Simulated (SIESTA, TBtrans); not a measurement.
# 7 layers of LiF(001) between ordered CoFe, Fe at both faces (100) leads (relaxed at zero bias, lead layers held): electron transport, part 3 of 5

Which level of theory is enough for the transmission of 7 layers of LiF(001) between ordered CoFe, Fe at both faces (100) leads (relaxed at zero bias, lead layers held)? The current runs along the third cell vector; the first and last atoms are layers of the leads.

SIESTA 5.4.2 and TBtrans 5.4.2; PBE, numerical atomic orbitals (DZP), PseudoDojo norm-conserving files converted to PSML; other levels are named step by step (the session's first sound run).

So far. Step 2 (Relaxing the channel): The path lists 3 of the run's 4 geometries; the energy of the last one is missing from the table. From the first geometry to the last the energy changes by -0.0668 eV. Step 3 (One principal layer of the lead): SIESTA lists orbital radii in bohr. The longest on the lead's atoms, 6.58 bohr, is 3.48 Å, so two such orbitals overlap up to 6.96 Å; the nearest atoms of layers two apart are 10.20 Å apart.

## 4. Self-consistent junction, 0 V, case PBE, DZP, periodic

This step: PBE, numerical atomic orbitals (DZP), PseudoDojo norm-conserving files converted to PSML; periodic run of the junction (SIESTA 5.4.2).

System of this step: 7 layers of LiF(001) between ordered CoFe, Fe at both faces (100) leads as built, then relaxed. The cell holds 31 atoms: 8 Co, 9 Fe, 7 F and 7 Li. Its edges and angles: a = 2.857 Å, b = 2.857 Å, c = 39.656 Å, α = 90.0°, β = 90.0°, γ = 90.0°. Regions: left electrode layer, 6 atoms (3 Co and 3 Fe); scattering region, 19 atoms (2 Co, 3 Fe, 7 F and 7 Li); right electrode layer, 6 atoms (3 Co and 3 Fe). The structure's axis is c.

The junction runs as a periodic cell, and its Hamiltonian is saved for the transmission.

Input file DEV.fdf:

```
SystemLabel DEV
NumberOfAtoms 31
NumberOfSpecies 4
%block ChemicalSpeciesLabel
  1 27 Co
  2 26 Fe
  3 9 F
  4 3 Li
%endblock ChemicalSpeciesLabel
LatticeConstant 1.0 Ang
%block LatticeVectors
  2.857000 0.000000 0.000000
  0.000000 2.857000 0.000000
  0.000000 0.000000 39.656000
%endblock LatticeVectors
AtomicCoordinatesFormat Ang
%block AtomicCoordinatesAndAtomicSpecies
  0.000000 0.000000 0.714250 1
  1.428500 1.428500 2.142750 2
  0.000000 0.000000 3.571250 1
  1.428500 1.428500 4.999750 2
  0.000000 0.000000 6.428250 1
  1.428500 1.428500 7.856750 2
  0.000000 0.000000 9.305925 1
  1.428500 1.428500 10.656162 2
  1.428500 1.428500 12.989526 3
  0.000000 0.000000 12.946276 4
  0.000000 0.000000 15.014522 3
  1.428500 1.428500 15.018826 4
  1.428500 1.428500 17.063892 3
  0.000000 0.000000 17.064147 4
  0.000000 0.000000 19.113675 3
  1.428500 1.428500 19.113815 4
  1.428500 1.428500 21.163498 3
  0.000000 0.000000 21.163318 4
  0.000000 0.000000 23.212998 3
  1.428500 1.428500 23.208775 4
  1.428500 1.428500 25.237654 3
  0.000000 0.000000 25.281246 4
  1.428500 1.428500 27.571041 2
  0.000000 0.000000 28.922960 1
  1.428500 1.428500 30.382548 2
  0.000000 0.000000 31.799250 1
  1.428500 1.428500 33.227750 2
  0.000000 0.000000 34.656250 1
  1.428500 1.428500 36.084750 2
  0.000000 0.000000 37.513250 1
  1.428500 1.428500 38.941750 2
%endblock AtomicCoordinatesAndAtomicSpecies
%block DM.InitSpin
  1 1.80
  2 2.60
  3 1.80
  4 2.60
  5 1.80
  6 2.60
  7 1.80
  8 2.60
  23 2.60
  24 1.80
  25 2.60
  26 1.80
  27 2.60
  28 1.80
  29 2.60
  30 1.80
  31 2.60
%endblock DM.InitSpin
XC.Functional GGA
XC.Authors PBE
PAO.BasisSize DZP
PAO.EnergyShift 0.01 Ry
PAO.SplitNorm 0.15
Mesh.Cutoff 300 Ry
ElectronicTemperature 300 K
Spin polarized
MaxSCFIterations 200
SCF.MustConverge true
SCF.DM.Tolerance 0.0001
SCF.H.Tolerance 0.001 eV
SCF.Mixer.Method Pulay
SCF.Mixer.Weight 0.05
SCF.Mixer.History 10
WriteMullikenPop 1
PAO.Polarization.NonPerturbative true
%block kgrid.MonkhorstPack
  10 0 0 0.0
  0 10 0 0.0
  0 0 2 0.0
%endblock kgrid.MonkhorstPack
%block TS.Elecs
  Left
  Right
%endblock TS.Elecs
%block TS.Elec.Left
  HS ELEC.TSHS
  DM-init bulk
  chemical-potential Left
  semi-inf-direction -A3
  electrode-position 1
  bulk true
  Eta 0.0001 eV
  Out-of-core false
  tbt.Out-of-core false
%endblock TS.Elec.Left
%block TS.Elec.Right
  HS ELEC.TSHS
  DM-init bulk
  chemical-potential Right
  semi-inf-direction +A3
  electrode-position end -1
  bulk true
  Eta 0.0001 eV
  Out-of-core false
  tbt.Out-of-core false
%endblock TS.Elec.Right
%block TS.ChemPots
  Left
  Right
%endblock TS.ChemPots
%block TS.ChemPot.Left
  mu V/2
  contour.eq
    begin
      C-Left
      T-Left
    end
%endblock TS.ChemPot.Left
%block TS.Contour.C-Left
  part circle
  from -120.0 eV + V/2 to -10 kT + V/2
  points 40
  method g-legendre
%endblock TS.Contour.C-Left
%block TS.Contour.T-Left
  part tail
  from prev to inf
  points 10
  method g-fermi
%endblock TS.Contour.T-Left
%block TS.ChemPot.Right
  mu -V/2
  contour.eq
    begin
      C-Right
      T-Right
    end
%endblock TS.ChemPot.Right
%block TS.Contour.C-Right
  part circle
  from -120.0 eV - V/2 to -10 kT - V/2
  points 40
  method g-legendre
%endblock TS.Contour.C-Right
%block TS.Contour.T-Right
  part tail
  from prev to inf
  points 10
  method g-fermi
%endblock TS.Contour.T-Right
TS.Elecs.Neglect.Principal true
TS.Contours.Eq.Pole 2.5 eV
%block TS.Contours.nEq
  neq
%endblock TS.Contours.nEq
%block TS.Contour.nEq.neq
  part line
  from -|V|/2 - 5 kT to |V|/2 + 5 kT
  delta 0.02 eV
  method mid-rule
%endblock TS.Contour.nEq.neq
Diag.ParallelOverK true
SaveElectrostaticPotential true
DM.UseSaveDM true
SolutionMethod diagon
TS.HS.Save true
```

On the command line:

```bash
$ OMP_NUM_THREADS=1 mpirun -n 4 siesta DEV.fdf > periodic.scf0.out
```

What it wrote:

```text
[set-up: chosen lines alone; mixer, timer, moment and ruler lines and repeats of a warning are left out throughout]
                           *  WELCOME TO SIESTA  *
reinit: Reading from file DEV.fdf
reinit: System Label: DEV
Semicore shell(s) with  8 electrons included in the valence for Co
Semicore shell(s) with  8 electrons included in the valence for Fe
Semicore shell(s) with  2 electrons included in the valence for Li
# WARNING: This information might be incomplete!
siesta: System type = bulk
initatomlists: Number of atoms, orbitals, and projectors:     31   456   453
redata: Spin configuration                          = collinear
redata: Mesh Cutoff                                 =   300.0000 Ry
redata: Max. number of SCF Iter                     =      200
Total number of electrons:   350.000000
siesta: k-grid: Number of k-points = 116
Attempting to read DM from file... Failed...
InitMesh: MESH = 30 x 30 x 432 = 388800
InitMesh: Mesh cutoff (required, used) =   300.000   304.736 Ry
[...]
iscf     Eharris(eV)        E_KS(eV)     FreeEng(eV)     dDmax    Ef(eV) dHmax(eV)
   scf:    1   -68092.555319   -69432.100691   -69432.139479  0.635641 -2.017692226.476979
   scf:    2   123395.290340    -9210.764336    -9210.837614  1.661001 -4.614131**********
   scf:    3   -50302.673737   -68638.781422   -68638.835686  1.737380 -2.989801405.510493
   scf:    4   -69648.591014   -70007.892612   -70007.929867  0.555078 -2.829082 60.526538
   scf:    5   -69841.468327   -69978.377186   -69978.412160  0.201616 -2.887440 96.886755
   scf:    6   -70059.663555   -70053.474123   -70053.509123  0.174478 -3.097312 17.569490
   scf:    7   -70061.146130   -70060.714563   -70060.742182  0.086844 -3.557236 31.706742
   scf:    8   -70079.546855   -70075.116103   -70075.148113  0.124227 -4.002464 11.609910
   scf:    9   -70080.580658   -70079.256815   -70079.289099  0.051911 -4.326699  7.411386
   scf:   10   -70080.981436   -70080.516613   -70080.549364  0.034737 -4.433068  4.707348
   scf:   11   -70076.806690   -70079.700059   -70079.734181  0.026887 -4.597683 12.385458
   scf:   12   -70081.470363   -70080.787275   -70080.820331  0.021126 -4.591537  7.250925
   scf:   13   -70080.827563   -70081.085851   -70081.120412  0.020323 -4.734525  3.184130
   scf:   14   -70080.757085   -70081.108171   -70081.142629  0.010585 -4.731431  5.320880
   scf:   15   -70079.314526   -70080.362688   -70080.396439  0.017221 -4.764057  8.567959
   scf:   16   -70080.300880   -70080.356791   -70080.390629  0.001996 -4.769730  8.463123
   scf:   17   -70079.947304   -70080.201392   -70080.232342  0.039598 -4.791705 10.658471
   scf:   18   -70080.954993   -70080.607135   -70080.635687  0.049766 -4.802004  9.279097
   scf:   19   -70081.595187   -70081.270315   -70081.294281  0.047361 -4.820183  4.106360
   scf:   20   -70081.453637   -70081.387209   -70081.410713  0.005775 -4.838412  1.876002
   scf:   21   -70081.545699   -70081.498589   -70081.523760  0.015682 -4.860742  1.234733
   scf:   22   -70081.652704   -70081.589557   -70081.615775  0.017206 -4.873159  0.934392
   scf:   23   -70081.664739   -70081.628985   -70081.655440  0.011075 -4.878427  0.394262
   scf:   24   -70081.639553   -70081.634457   -70081.660971  0.002151 -4.882938  0.251617
   scf:   25   -70081.652158   -70081.643233   -70081.670015  0.005176 -4.889193  0.263579
   scf:   26   -70081.660551   -70081.652122   -70081.679361  0.006663 -4.903144  0.122086
   scf:   27   -70081.661589   -70081.656767   -70081.684468  0.005211 -4.907713  0.146176
   scf:   28   -70081.659919   -70081.658398   -70081.686335  0.001817 -4.910692  0.078349
   scf:   29   -70081.659639   -70081.659008   -70081.687135  0.001334 -4.910357  0.075035
   scf:   30   -70081.659429   -70081.659233   -70081.687435  0.000460 -4.911059  0.039441
   scf:   31   -70081.659337   -70081.659306   -70081.687539  0.000448 -4.911361  0.061802
   scf:   32   -70081.660064   -70081.659674   -70081.688143  0.001539 -4.914637  0.049375
   scf:   33   -70081.659744   -70081.659707   -70081.688236  0.000322 -4.915558  0.039589
   scf:   34   -70081.659763   -70081.659737   -70081.688314  0.000357 -4.916874  0.025579
   scf:   35   -70081.659747   -70081.659740   -70081.688375  0.000409 -4.917569  0.025923
   scf:   36   -70081.659746   -70081.659744   -70081.688413  0.000305 -4.917979  0.018034
   scf:   37   -70081.659764   -70081.659756   -70081.688418  0.000293 -4.917840  0.014521
   scf:   38   -70081.659745   -70081.659752   -70081.688424  0.000100 -4.918166  0.009888
   scf:   39   -70081.659745   -70081.659750   -70081.688435  0.000195 -4.918412  0.008830
   scf:   40   -70081.659730   -70081.659739   -70081.688446  0.000197 -4.918803  0.004453
   scf:   41   -70081.659705   -70081.659722   -70081.688453  0.000230 -4.919110  0.004189
   scf:   42   -70081.659693   -70081.659707   -70081.688454  0.000129 -4.919259  0.002837
   scf:   43   -70081.659702   -70081.659705   -70081.688456  0.000113 -4.919294  0.002571
   scf:   44   -70081.659708   -70081.659706   -70081.688456  0.000028 -4.919182  0.001849
   scf:   45   -70081.659707   -70081.659707   -70081.688456  0.000024 -4.919187  0.001510
   scf:   46   -70081.659706   -70081.659707   -70081.688457  0.000040 -4.919178  0.000747
SCF Convergence by DM+H criterion
max |DM_out - DM_in|         :     0.0000396248
max |H_out - H_in|      (eV) :     0.0007469720
SCF cycle converged after 46 iterations
[...]
siesta: E_KS(eV) =           -70081.6597
[...]
Max    0.186584    constrained
[...]
siesta: Final energy (eV):
siesta:  Band Struct. =  -12235.104737
siesta:       Kinetic =   33015.937958
siesta:       Hartree =  169520.968617
siesta:         Edftu =       0.000000
siesta:       Eso     =       0.000000
siesta:    Ext. field =       0.000000
siesta:         Exch. =  -11259.998681
siesta:         Corr. =    -590.864045
siesta:     Bulk bias =       0.000000
siesta:   Exch.-corr. =  -11850.862726
siesta:  Ion-electron = -373728.559246
siesta:       Ion-ion =  112960.855691
siesta:       Ekinion =       0.000000
siesta: D3 dispersion =       0.000000
siesta:         Total =  -70081.659707
siesta:         Fermi =      -4.919178
siesta: Atomic forces (eV/Ang):
siesta:      1    0.000000   -0.000000   -0.007722
siesta:      2    0.000000    0.000000   -0.032813
siesta:      3   -0.000000    0.000000    0.031717
siesta:      4   -0.000000   -0.000000   -0.036487
siesta:      5    0.000000    0.000000    0.072697
siesta:      6    0.000000    0.000000   -0.027286
siesta:      7   -0.000000   -0.000000   -0.180288
siesta:      8   -0.000000    0.000000   -0.059403
siesta:      9   -0.000000    0.000000   -0.063414
siesta:     10    0.000000    0.000000   -0.012441
siesta:     11   -0.000000   -0.000000    0.007745
siesta:     12    0.000000   -0.000000    0.048976
siesta:     13   -0.000000    0.000000    0.007752
siesta:     14    0.000000    0.000000   -0.000486
siesta:     15    0.000000    0.000000   -0.002053
siesta:     16    0.000000   -0.000000    0.000047
siesta:     17   -0.000000   -0.000000   -0.005780
siesta:     18    0.000000    0.000000    0.000752
siesta:     19    0.000000   -0.000000   -0.005667
siesta:     20   -0.000000   -0.000000   -0.049757
siesta:     21    0.000000   -0.000000    0.064682
siesta:     22    0.000000   -0.000000    0.008297
siesta:     23    0.000000    0.000000    0.073364
siesta:     24    0.000000   -0.000000    0.186584
siesta:     25   -0.000000    0.000000   -0.047670
siesta:     26    0.000000    0.000000    0.004432
siesta:     27    0.000000   -0.000000    0.056715
siesta:     28   -0.000000    0.000000   -0.028443
siesta:     29   -0.000000    0.000000    0.011718
siesta:     30    0.000000   -0.000000   -0.021071
siesta:     31    0.000000   -0.000000   -0.008241
siesta: ----------------------------------------
siesta:    Tot    0.000000    0.000000   -0.013544
[...]
WARNING: BASIS_ENTHALPY and BASIS_HARRIS_ENTHALPY files are deprecated. They will be removed in future releases.
[...]
Mulliken Atomic Populations:
Atom #   charge [q] valence [e]      Sz [e]  Species
     1    -0.007967   17.007967    1.736296  Co
     2     0.008045   15.991955    2.918567  Fe
     3    -0.009996   17.009996    1.732686  Co
     4     0.010278   15.989722    2.925068  Fe
     5    -0.009821   17.009821    1.727981  Co
     6     0.026297   15.973703    2.915201  Fe
     7    -0.177237   17.177237    1.714242  Co
     8     0.314312   15.685688    3.095278  Fe
     9    -0.334308    7.334308    0.021791  F
    10     0.156158    2.843842   -0.029044  Li
    11    -0.388402    7.388402    0.000387  F
    12     0.416382    2.583618    0.004105  Li
    13    -0.390318    7.390318    0.000004  F
    14     0.381693    2.618307    0.001240  Li
    15    -0.390138    7.390138    0.000003  F
    16     0.392568    2.607432   -0.000093  Li
    17    -0.390286    7.390286    0.000004  F
    18     0.381874    2.618126    0.001227  Li
    19    -0.388489    7.388489    0.000388  F
    20     0.416468    2.583532    0.004204  Li
    21    -0.334576    7.334576    0.021939  F
    22     0.155295    2.844705   -0.028962  Li
    23     0.315438   15.684562    3.097175  Fe
    24    -0.176165   17.176165    1.713538  Co
    25     0.025093   15.974907    2.914612  Fe
    26    -0.010190   17.010190    1.728442  Co
    27     0.009880   15.990120    2.923927  Fe
    28    -0.009343   17.009343    1.733379  Co
    29     0.007602   15.992398    2.918265  Fe
    30    -0.007593   17.007593    1.736225  Co
    31     0.007446   15.992554    2.923853  Fe
-------------------------------------------
 Total     0.000000               40.451931
[...]
Job completed
Job completed
```

Elapsed: 19 min, on 4 MPI ranks of Arm Neoverse V2, shared host; peak memory 1.4 GiB.

This step gave:

| Quantity | Value |
| --- | --- |
| free energy | -70081.6885 eV |
| Fermi energy | -4.919 eV |
| orbitals | 456 |

Mulliken moment by element, in μB:

| element | atoms | mean | spread (r.m.s.) | least | largest |
| --- | --- | --- | --- | --- | --- |
| Co | 8 | 1.73 | 0.01 | 1.71 | 1.74 |
| Fe | 9 | 2.96 | 0.07 | 2.92 | 3.10 |
| F | 7 | 0.01 | 0.01 | 0.00 | 0.02 |
| Li | 7 | -0.01 | 0.01 | -0.03 | 0.00 |

The atoms farthest from the mean of their element:

| atom | x, y, z (Å) | Mulliken moment (μB) |
| --- | --- | --- |
| Fe23 | 1.43, 1.43, 27.57 | 3.10 |
| Fe8 | 1.43, 1.43, 10.66 | 3.10 |
| Fe25 | 1.43, 1.43, 30.38 | 2.92 |
| Fe6 | 1.43, 1.43, 7.86 | 2.92 |
| Fe2 | 1.43, 1.43, 2.14 | 2.92 |
| Fe29 | 1.43, 1.43, 36.08 | 2.92 |
| Fe31 | 1.43, 1.43, 38.94 | 2.92 |
| Fe27 | 1.43, 1.43, 33.23 | 2.92 |

This run is periodic; the leads' self-energies come in only at the next step.

(Continued in part 4 of 5.)

[Logs are printed without paths, hosts, clocks, repeated set-up lines and the standing remarks that a program may print on its own settings, such as how far it seeks lower states.]

[Hosts, paths, dates, database ids (printed as entryN), source tags and the programs' standing remarks are cut or masked in the printed files.]

[The hand estimate by Mott's formula is printed only where it lies within 25 % of the full integral.]
